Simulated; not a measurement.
# The 2H-TiCl2 monolayer under a gate

How does the 2H-TiCl2 monolayer take up charge from its gate?

Calculated with an electronic-structure code; plane-wave DFT, r2SCAN-D4, built-in PAW, in the first sound run; inputs show where later runs differ.

**1. Starting point**

The cell holds 3 atoms: 2 Cl and 1 Ti. Cell: a = 3.377 Å, b = 3.377 Å, c = 37.619 Å, α = 90.0°, β = 90.0°, γ = 120.0°. Vacuum lies along c.

**2. Relaxing the slab**

The starting cell is a guess, so the in-plane lattice and the atoms are relaxed first, with the slab cut off from its images along the normal.

File input.yaml:

```yaml
crystal:
  lattice:
    - [3.37656, 0.0, 0.0]
    - [-1.68828, 2.9241867374, 0.0]
    - [0.0, 0.0, 37.6185624536]
  atoms:
    - { symbol: Cl, position: [0.3333333333, 0.6666666667, 0.4558919555] }
    - { symbol: Ti, position: [0.0, 0.0, 0.5] }
    - { symbol: Cl, position: [0.3333333333, 0.6666666667, 0.5441080445] }
  periodic: [true, true, false]
kpoints:
  mp_grid: { grid: [12, 12, 1] }
hamiltonian:
  xc: r2scan
  dispersion: d4
scf:
  occupations: { method: fermi_dirac, width: 0.05 }
  convergence: { dr2_threshold: 1.0e-09 }
relax:
  f_tol: 0.004
  max_steps: 90
  cell: {}
output:
  write_potential: true
  write_density: true
  volumetric_format: npy
```

The run is started by

```console
> dft run input.yaml --threads 4 --pin off --max-ram 12288MiB --backend cpu --events-out ev --progress --plain --runs-dir out
```

Numbers of over 12 decimals in the logs are rounded to 6 here.

Log:

```text
Warning: relax.cell: scf.convergence.dr2_threshold = 1e-9 eV is looser than the 1.69124510113e-10 eV advised for a relaxation that steers and ends on the stress (1e-10 eV for each atom of the cell: 3, times the square of relax.cell.stress_2d_tol = 0.05 N/m over 13.3 Å (the atoms' height at the walk's start and 5 Å past either face), 3.754e-2 GPa, over a crystal's default 0.05). What an SCF threshold leaves in a stress goes as its square root, and in the free energy as the threshold itself, and one threshold admits the most on a small cell: [figures from the program's tests cut] Set scf.convergence.dr2_threshold to 1.69124510113e-10 eV or tighter. [rest of the remark cut]
Engine: dft, aarch64-unknown-linux-gnu
Pseudopotentials: kind: paw
Pseudopotential: Cl, paw, valence charge 7, recommended cutoff 500 eV (meta_gga), Cl.paw
Pseudopotential: Ti, paw, valence charge 12, recommended cutoff 500 eV (meta_gga), Ti.paw
Functional definition: r2SCAN
  parameter k0 = 0.174
  parameter k1 = 0.065
  parameter a1 = 4.9479
  exchange = r2scan_x(k0 = k0, k1 = k1, a1 = a1)
  correlation = r2scan_c
Crystal: 3 atoms, lattice volume = 371.434 Å³
Basis set: ecut = 500 eV, 9449 PW (Γ), exchange–correlation on 100×100×1152 points (64 copies of the dense FFT grid, shifted against one another)
Bands: 17, of which v1, the nominal top of the filled ones, is band 13 counted from 1 (12 counted from 0)
Symmetry: 12 space group operations
Space group: P-6m2 (ITA 187), of the structure as read, at distance tolerance 7.2e-5 Å
k-points: 19 of 144 (time reversal used)
Non-local potential: Cl, projectors of the file, l = 0: 2, l = 1: 2, l = 2: 2
Non-local potential: Ti, projectors of the file, l = 0: 3, l = 1: 2, l = 2: 3, l = 3: 1
PAW form: soft (Blöchl's): semilocal exchange-correlation on the pseudo side does not see the compensation charge
PAW frozen core: Cl, regenerated for the run's functional (the file was generated under x = pbe(κ = 0.804, μ = 0.219515), c = pbe(β = 0.066725))
PAW frozen core: Ti, regenerated for the run's functional (the file was generated under x = pbe(κ = 0.804, μ = 0.219515), c = pbe(β = 0.066725))
PAW one-centre angular grid: Cl, 302 points (default); XC on 160 Gauss nodes
PAW one-centre angular grid: Ti, 590 points (default); XC on 160 Gauss nodes
Initial density: superposition of atomic densities (neutral atoms: chi_scale 0, normalization atom), corrected by the library's trained network
Initial wavefunctions: pseudopotential atomic-orbital guess
Functional: x = r2scan, c = r2scan; τ floored in thin density (d = 2e-4 eV/Å³)
SCF iter   1: F=—  HF=-4676.676572 eV  |F-HF|=—  |Δ(HF+E_count)|=         —  Δρ=4.68e-3  dr2=9.35e-2  dr2_τ=2.91e-2  ethr=1.77e-3  ⟨swp⟩=12.2  Hψ=2605  notcnv=0
preconditioner: auto → Resta (q_TF=auto, 1.751 Å⁻¹)  ε∞=1.8  [insulator: Δε(μ)=0.857 eV  Ē_g=9.299 eV  σ=0.050 eV  W_gap=1.00  n_scr=20 (ndim 8)  ℏωp=8.2 eV  f_vac=0.811  D(μ)=0.00/eV (n_scr^D=0)  ε∞_Penn≈1.8  vacuum switching on, ρ_ref=6.3e-3 e/Å³]
SCF iter   2: F=—  HF=-4676.734976 eV  |F-HF|=—  |Δ(HF+E_count)|=   5.84e-2  Δρ=2.96e-3  dr2=4.84e-2  dr2_τ=4.42e-3  ethr=3.60e-4  ⟨swp⟩=3.9  Hψ=946  notcnv=0
SCF iter   3: F=—  HF=-4676.726843 eV  |F-HF|=—  |Δ(HF+E_count)|=   8.13e-3  Δρ=1.03e-3  dr2=2.31e-3  dr2_τ=2.19e-4  ethr=1.86e-4  ⟨swp⟩=3.5  Hψ=724  notcnv=0
SCF iter   4: F=—  HF=-4676.728352 eV  |F-HF|=—  |Δ(HF+E_count)|=   1.51e-3  Δρ=3.77e-4  dr2=2.56e-4  dr2_τ=4.53e-5  ethr=8.88e-6  ⟨swp⟩=2.9  Hψ=708  notcnv=0
SCF iter   5: F=—  HF=-4676.728778 eV  |F-HF|=—  |Δ(HF+E_count)|=   4.27e-4  Δρ=5.80e-5  dr2=1.02e-5  dr2_τ=1.32e-6  ethr=9.86e-7  ⟨swp⟩=3.1  Hψ=691  notcnv=0
SCF iter   6: F=—  HF=-4676.728790 eV  |F-HF|=—  |Δ(HF+E_count)|=   1.14e-5  Δρ=1.67e-5  dr2=1.07e-6  dr2_τ=8.18e-8  ethr=3.94e-8  ⟨swp⟩=3.3  Hψ=661  notcnv=0
SCF iter   7: F=—  HF=-4676.728872 eV  |F-HF|=—  |Δ(HF+E_count)|=   8.20e-5  Δρ=4.08e-6  dr2=6.99e-8  dr2_τ=4.30e-9  ethr=4.10e-9  ⟨swp⟩=3.2  Hψ=665  notcnv=0
SCF iter   8: F=—  HF=-4676.728872 eV  |F-HF|=—  |Δ(HF+E_count)|=   6.18e-8  Δρ=6.56e-7  dr2=1.56e-9  dr2_τ=1.15e-10  ethr=2.69e-10  ⟨swp⟩=2.9  Hψ=625  notcnv=0
SCF iter   9: F=-4676.728872 eV  HF=-4676.728872 eV  |F-HF|=3.89e-10  |Δ(HF+E_count)|=   4.79e-9  Δρ=9.49e-8  dr2=4.57e-11  dr2_τ=3.29e-12  ethr=3.85e-12  ⟨swp⟩=12.2  Hψ=2663  notcnv=0
SCF 1 converged in 9 iterations: F = -4676.728872 eV  dr2 = 4.57e-11
  greatest PAW one-centre occupation: 1.001 electrons in one spin orbital (limit 2), on the Ti atom at site 1 (counted from 0), in its partial waves of l = 1
relax step   1: F+E_penalty+E_count = -4676.72887185 eV  Δ(F+E_penalty+E_count) = +0.000e0 eV  max|allowed force component| = 1.016e0 eV/Å  Δτ_max = 0.0000 Å  P = -4.716 N/m  Ω = 371.434 Å³  fix = [c, alpha, beta]  reactions: c -0.000 N/m  (9 SCF iters, accepted)
Crystal: 3 atoms, lattice volume = 358.605 Å³
Basis set: ecut = 500 eV, 9005 PW (Γ), exchange–correlation on 100×100×1152 points (64 copies of the dense FFT grid, shifted against one another)
Initial density: handed on by an earlier stage of this run
Initial wavefunctions: those handed on with the density
iter 1 solved again at ethr=9.29e-4 eV; its pass at ethr=3.10e-3 eV (dr2=2.42e-1 eV) is discarded
SCF iter   1: F=—  HF=-4676.771584 eV  |F-HF|=—  |Δ(HF+E_count)|=         —  Δρ=4.94e-3  dr2=2.46e-1  dr2_τ=4.00e-1  ethr=9.29e-4  ⟨swp⟩=1.7  Hψ=2919  notcnv=0
preconditioner: auto → Resta (q_TF=auto, 1.762 Å⁻¹)  ε∞=1.8  [insulator: Δε(μ)=1.009 eV  Ē_g=9.443 eV  σ=0.050 eV  W_gap=1.00  n_scr=20 (ndim 8)  ℏωp=8.3 eV  f_vac=0.820  D(μ)=0.00/eV (n_scr^D=0)  ε∞_Penn≈1.8  vacuum switching on, ρ_ref=6.5e-3 e/Å³]
SCF iter   2: F=—  HF=-4676.916380 eV  |F-HF|=—  |Δ(HF+E_count)|=   1.45e-1  Δρ=4.10e-3  dr2=1.05e-1  dr2_τ=9.36e-3  ethr=9.29e-4  ⟨swp⟩=2.9  Hψ=666  notcnv=0
SCF iter   3: F=—  HF=-4676.895245 eV  |F-HF|=—  |Δ(HF+E_count)|=   2.11e-2  Δρ=1.21e-3  dr2=2.92e-3  dr2_τ=1.27e-4  ethr=4.03e-4  ⟨swp⟩=3.3  Hψ=716  notcnv=0
SCF iter   4: F=—  HF=-4676.895615 eV  |F-HF|=—  |Δ(HF+E_count)|=   3.71e-4  Δρ=3.38e-4  dr2=3.75e-4  dr2_τ=2.16e-5  ethr=1.12e-5  ⟨swp⟩=3.2  Hψ=741  notcnv=0
SCF iter   5: F=—  HF=-4676.895670 eV  |F-HF|=—  |Δ(HF+E_count)|=   5.44e-5  Δρ=7.44e-5  dr2=1.58e-5  dr2_τ=2.09e-6  ethr=1.44e-6  ⟨swp⟩=3.1  Hψ=561  notcnv=0
SCF iter   6: F=—  HF=-4676.895672 eV  |F-HF|=—  |Δ(HF+E_count)|=   1.90e-6  Δρ=2.39e-5  dr2=1.13e-6  dr2_τ=7.71e-8  ethr=6.08e-8  ⟨swp⟩=3.3  Hψ=708  notcnv=0
SCF iter   7: F=—  HF=-4676.895754 eV  |F-HF|=—  |Δ(HF+E_count)|=   8.23e-5  Δρ=4.90e-6  dr2=4.26e-8  dr2_τ=9.00e-9  ethr=4.36e-9  ⟨swp⟩=2.8  Hψ=589  notcnv=0
[...]
SCF iter   3: F=—  HF=-4676.927238 eV  |F-HF|=—  |Δ(HF+E_count)|=   1.49e-4  Δρ=4.28e-4  dr2=6.71e-4  dr2_τ=3.36e-5  ethr=4.96e-6  ⟨swp⟩=3.9  Hψ=786  notcnv=0
SCF iter   4: F=—  HF=-4676.927255 eV  |F-HF|=—  |Δ(HF+E_count)|=   1.66e-5  Δρ=1.43e-4  dr2=6.90e-5  dr2_τ=7.66e-6  ethr=2.58e-6  ⟨swp⟩=2.7  Hψ=500  notcnv=0
SCF iter   5: F=—  HF=-4676.927280 eV  |F-HF|=—  |Δ(HF+E_count)|=   2.56e-5  Δρ=2.88e-5  dr2=2.04e-6  dr2_τ=7.64e-8  ethr=2.65e-7  ⟨swp⟩=3.4  Hψ=632  notcnv=0
SCF iter   6: F=—  HF=-4676.927357 eV  |F-HF|=—  |Δ(HF+E_count)|=   7.63e-5  Δρ=9.83e-6  dr2=2.43e-7  dr2_τ=5.55e-8  ethr=7.83e-9  ⟨swp⟩=2.9  Hψ=687  notcnv=0
SCF iter   7: F=—  HF=-4676.927357 eV  |F-HF|=—  |Δ(HF+E_count)|=   1.84e-7  Δρ=3.27e-6  dr2=2.96e-8  dr2_τ=3.33e-9  ethr=9.35e-10  ⟨swp⟩=3.4  Hψ=698  notcnv=0
SCF iter   8: F=-4676.927357 eV  HF=-4676.927357 eV  |F-HF|=1.53e-9  |Δ(HF+E_count)|=   3.71e-8  Δρ=4.55e-7  dr2=6.24e-10  dr2_τ=1.15e-10  ethr=3.85e-12  ⟨swp⟩=10.5  Hψ=2979  notcnv=0
SCF 3 converged in 8 iterations: F = -4676.927357 eV  dr2 = 6.24e-10
relax step   3: F+E_penalty+E_count = -4676.92735681 eV  Δ(F+E_penalty+E_count) = -3.160e-2 eV  max|allowed force component| = 4.756e-3 eV/Å  Δτ_max = 0.0439 Å  P = -0.224 N/m  Ω = 346.870 Å³  energy of the carried Pulay correction = +1.122e-3 eV  fix = [c, alpha, beta]  reactions: c -0.000 N/m  (8 SCF iters, accepted)
[...]
relax step   4: F+E_penalty+E_count = -4676.92766721 eV  Δ(F+E_penalty+E_count) = -3.104e-4 eV  max|allowed force component| = 6.094e-3 eV/Å  Δτ_max = 0.0010 Å  P = +0.041 N/m  Ω = 345.328 Å³  energy of the carried Pulay correction = +1.195e-3 eV  fix = [c, alpha, beta]  reactions: c +0.000 N/m  (7 SCF iters, accepted)
[...]
relax step   5: F+E_penalty+E_count = -4676.92766677 eV  Δ(F+E_penalty+E_count) = +4.458e-7 eV  max|allowed force component| = 5.781e-4 eV/Å  Δτ_max = 0.0003 Å  P = +0.002 N/m  Ω = 345.513 Å³  energy of the carried Pulay correction = +1.186e-3 eV  fix = [c, alpha, beta]  reactions: c +0.000 N/m  (6 SCF iters, accepted)
Basis set: ecut = 500 eV, 8675 PW (Γ), exchange–correlation on 96×96×1152 points (64 copies of the dense FFT grid, shifted against one another)
Initial wavefunctions: pseudopotential atomic-orbital guess (no wavefunctions were taken with the density)
iter 1 solved again at ethr=3.12e-7 eV; its pass at ethr=3.10e-3 eV (dr2=8.12e-5 eV) is discarded
SCF iter   1: F=—  HF=-4676.926611 eV  |F-HF|=—  |Δ(HF+E_count)|=         —  Δρ=4.84e-5  dr2=7.96e-7  dr2_τ=8.88e-6  ethr=3.12e-7  ⟨swp⟩=5.7  Hψ=4173  notcnv=0
preconditioner: auto → Resta (q_TF=auto, 1.773 Å⁻¹)  ε∞=1.8  [insulator: Δε(μ)=1.056 eV  Ē_g=9.729 eV  σ=0.050 eV  W_gap=1.00  n_scr=20 (ndim 8)  ℏωp=8.5 eV  f_vac=0.816  D(μ)=0.00/eV (n_scr^D=0)  ε∞_Penn≈1.8  vacuum switching on, ρ_ref=6.9e-3 e/Å³]
SCF iter   2: F=—  HF=-4676.926692 eV  |F-HF|=—  |Δ(HF+E_count)|=   8.14e-5  Δρ=2.49e-5  dr2=2.33e-7  dr2_τ=3.79e-7  ethr=3.06e-9  ⟨swp⟩=3.2  Hψ=719  notcnv=0
SCF iter   3: F=—  HF=-4676.926693 eV  |F-HF|=—  |Δ(HF+E_count)|=   9.82e-7  Δρ=3.29e-6  dr2=4.07e-8  dr2_τ=4.18e-9  ethr=8.97e-10  ⟨swp⟩=2.8  Hψ=654  notcnv=0
SCF iter   4: F=—  HF=-4676.926693 eV  |F-HF|=—  |Δ(HF+E_count)|=   3.59e-9  Δρ=7.28e-7  dr2=1.38e-9  dr2_τ=2.86e-10  ethr=1.57e-10  ⟨swp⟩=2.6  Hψ=614  notcnv=0
SCF iter   5: F=—  HF=-4676.926693 eV  |F-HF|=—  |Δ(HF+E_count)|=   1.60e-9  Δρ=5.14e-7  dr2=1.46e-9  dr2_τ=6.94e-11  ethr=3.85e-12  ⟨swp⟩=13.8  Hψ=2735  notcnv=0
SCF iter   6: F=-4676.926693 eV  HF=-4676.926693 eV  |F-HF|=4.00e-11  |Δ(HF+E_count)|=  4.91e-11  Δρ=1.15e-7  dr2=2.15e-11  dr2_τ=8.57e-12  ethr=3.85e-12  ⟨swp⟩=8.5  Hψ=2303  notcnv=0
SCF 6 converged in 6 iterations: F = -4676.926693 eV  dr2 = 2.15e-11
relax step   6: F+E_penalty+E_count = -4676.92669346 eV  Δ(F+E_penalty+E_count) = +9.733e-4 eV  max|allowed force component| = 3.801e-4 eV/Å  Δτ_max = 0.0000 Å  P = -0.007 N/m  Ω = 345.513 Å³  fix = [c, alpha, beta]  reactions: c -0.000 N/m  stress off target by 6.92e-3 N/m on what of the cell is left free  SCF on the basis re-selected at this cell (its energy is not comparable with the rows above)  (6 SCF iters)
basis re-selected at this cell: Δ(F+E_penalty+E_count) = +9.733e-4 eV, ΔP = -0.009 N/m vs the last step (what re-selecting the basis moved, of the pressure what is left beyond the Pulay correction that the steps carried, after the strain that the cell walked since its last selection, with what the two solves' SCF thresholds leave and, on support functions, any second-order correction that the steps lacked; it is no measure of the basis error at this ecutwfc). The dense FFT grid was sized anew with the basis: this SCF ran on 24×24×288 points, the steps before it on 25×25×288, so part of this shift can come from that change (see relax.cell in the input reference). [rest of the remark cut]
WARN: The output density's exchange-correlation potential varies sharply where the density is thin. Do not read a vacuum level from v_tot or v_xc, or from such a field of the output density. On a cell that repeats whose density bears no net charge and no dipole along the vacuum's axis use v_es (v_loc + v_h of the components); under efield.dipole_correction with no amplitude use v_es + v_field, which holds any externa [...]
SCF converged after 6 iterations
Free energy (F): -4676.926693 eV
Harris-Foulkes:  -4676.926693 eV  (|F-HF|=4.00e-11)
Internal energy: -4676.926690 eV  (E = F + TS)
E sigma→0 (E₀):  -4676.926692 eV
Entropy (-TS):   -0.000003 eV (-0.001 meV/atom)
Fermi energy:    -3.901260 eV
--- Per-component energies (eV) ---
  E_band       = -585.638451
  E_kinetic    = 596.965100
  E_local      = -54315.070105  (includes V_loc(G=0)·N_el)
  E_nonlocal   = 65.051840
  E_hartree    = 26809.418961
  E_xc         = -302.310298
  E_vxc        = -403.461830  (∫ρ·V_xc dr)
  E_paw        = -2390.074802  (= ΣΔE_a)
  E_vpaw       = -171.000678  (= ΣTr[D̂ρ^β])
  E_aug_tail   = 0.000155  (compensation charges beyond the density's cutoff)
  E_vtau       = 23.038909  (kinetic-family band-sum trace: ∫τ·v_τ [+ j·A + Jᵃ·Aᵃ] dr)
  E_ewald      = 24859.798955
  E_disp       = -0.180226  (pairwise vdW)
  E_core_change = -0.526271  (= ΣΔE_core)
  E_smearing   = -0.000003  (= −TS)
  E_closure    = -0.000000  (closes the sum)
  Σ components = -4676.926693   (vs F -4676.926693, Δ=0.00e0)
--- Forces (eV/Å), atoms counted from 1 ---
  atom   1  Cl     0.00000000    -0.00000000    -0.00038007
  atom   2  Ti     0.00000000     0.00000000    -0.00000000
  atom   3  Cl     0.00000000    -0.00000000     0.00038007
  max |Σ_I F_I| component: 9.25e-18 eV/Å
--- 2D stress c σ (N/m, compression-positive) ---
       -0.006923       0.000000       0.000000
       -0.000000      -0.006923       0.000000
        0.000000       0.000000      -0.000000
  P = ½ c Tr σ = -0.0069 N/m
--- Band table (eV; the first three rows and the last of 19) ---
  k-point 0: bands = [... 9 lower, -8.7258, -8.3198, -8.3198, -4.5765, -3.2392, -3.2392, -2.8128, -2.8128]
  k-point 1: bands = [... 9 lower, -8.7351, -8.5329, -8.4145, -4.6098, -3.2763, -3.2159, -2.8113, -2.7242]
  k-point 2: bands = [... 9 lower, -8.9903, -8.7650, -8.6546, -4.7483, -3.2798, -3.1290, -2.7397, -2.5089]
  k-point 18: bands = [... 9 lower, -10.6173, -10.3518, -9.2342, -4.3741, -3.0961, -2.2840, -2.1039, -1.5393]
  the weakly bound empty levels are not read free of the cell's end (no_gap_told)
--- Relaxed structure (5 steps of the walk, 5 accepted, 1 SCFs on fresh bases) ---
  F+E_penalty+E_count = -4676.92669346 eV   max|allowed force component| = 3.801e-4 eV/Å   (the final SCF, on the basis selected at the relaxed cell)
  cell:  # Å, volume = 345.5129 Å³
    - [3.256610, -6.658574592357407e-18, 0]
    - [-1.628305, 2.820307, 0]
    - [0, 0, 37.6185624536]
  atoms:
    - { symbol: Cl, position: [0.333333, 0.666667, 0.458010] }
    - { symbol: Ti, position: [0, -2.878355989888597e-17, 0.5] }
    - { symbol: Cl, position: [0.333333, 0.666667, 0.541990] }
```

It took 48 s on 4 threads of Arm Neoverse V1, shared host; peak memory 1.3 GiB; 3.1 min of CPU time.

The steps of the relaxation:

```csv
step,energy less that of the first step (eV),largest force component (eV/Å),volume (Å³)
1,0.0000,1.0157,371.43
2,-0.1669,0.3362,358.60
3,-0.1985,0.0048,346.87
4,-0.1988,0.0061,345.33
5,-0.1988,0.0006,345.51
6*,-0.1978,0.0004,345.51
```

Relaxation steps marked * repeat the geometry before them on a plane-wave basis chosen anew for their cell, so energy and pressure can jump there.

Forces are held to the 12 operations that the run works with; a distortion that breaks them can't arise in this run.

```csv
cell as run,before,after,change
a (Å),3.377,3.257,-3.6 %
b (Å),3.377,3.257,-3.6 %
```

The atoms that moved most (Å, along periodic axes as changes of fractional coordinates times the final cell, across vacuum about the mean position):

```csv
atom,dx,dy,dz,length
Cl3,0.000,0.000,-0.080,0.080
Cl1,0.000,0.000,0.080,0.080
```

The relaxed structure:

```cif
data_structure
_symmetry_space_group_name_H-M 'P 1'
_symmetry_Int_Tables_number 1
_cell_length_a 3.2566
_cell_length_b 3.2566
_cell_length_c 37.6186
_cell_angle_alpha 90.000
_cell_angle_beta 90.000
_cell_angle_gamma 120.000
_cell_volume 345.51
loop_
_atom_site_label
_atom_site_type_symbol
_atom_site_fract_x
_atom_site_fract_y
_atom_site_fract_z
_atom_site_occupancy
Cl1 Cl 0.33333 0.66667 0.45801 1
Ti2 Ti 0.00000 0.00000 0.50000 1
Cl3 Cl 0.33333 0.66667 0.54199 1
```

The lattice constant a goes from 3.377 to 3.257 Å.

[end of part 1 of 4]

[Logs are printed without paths, hosts, clocks, repeated set-up lines and the standing remarks that a program may print on its own settings, such as how far it seeks lower states.]

[Hosts, paths, dates, database ids (printed as entryN), source tags and the programs' standing remarks are cut or masked in the printed files.]

[Maps of the electrostatic potential energy from the program leave out the sawtooth potential of an applied field or a dipole correction, so their vacuum need not be flat; planar profiles and work functions include it.]
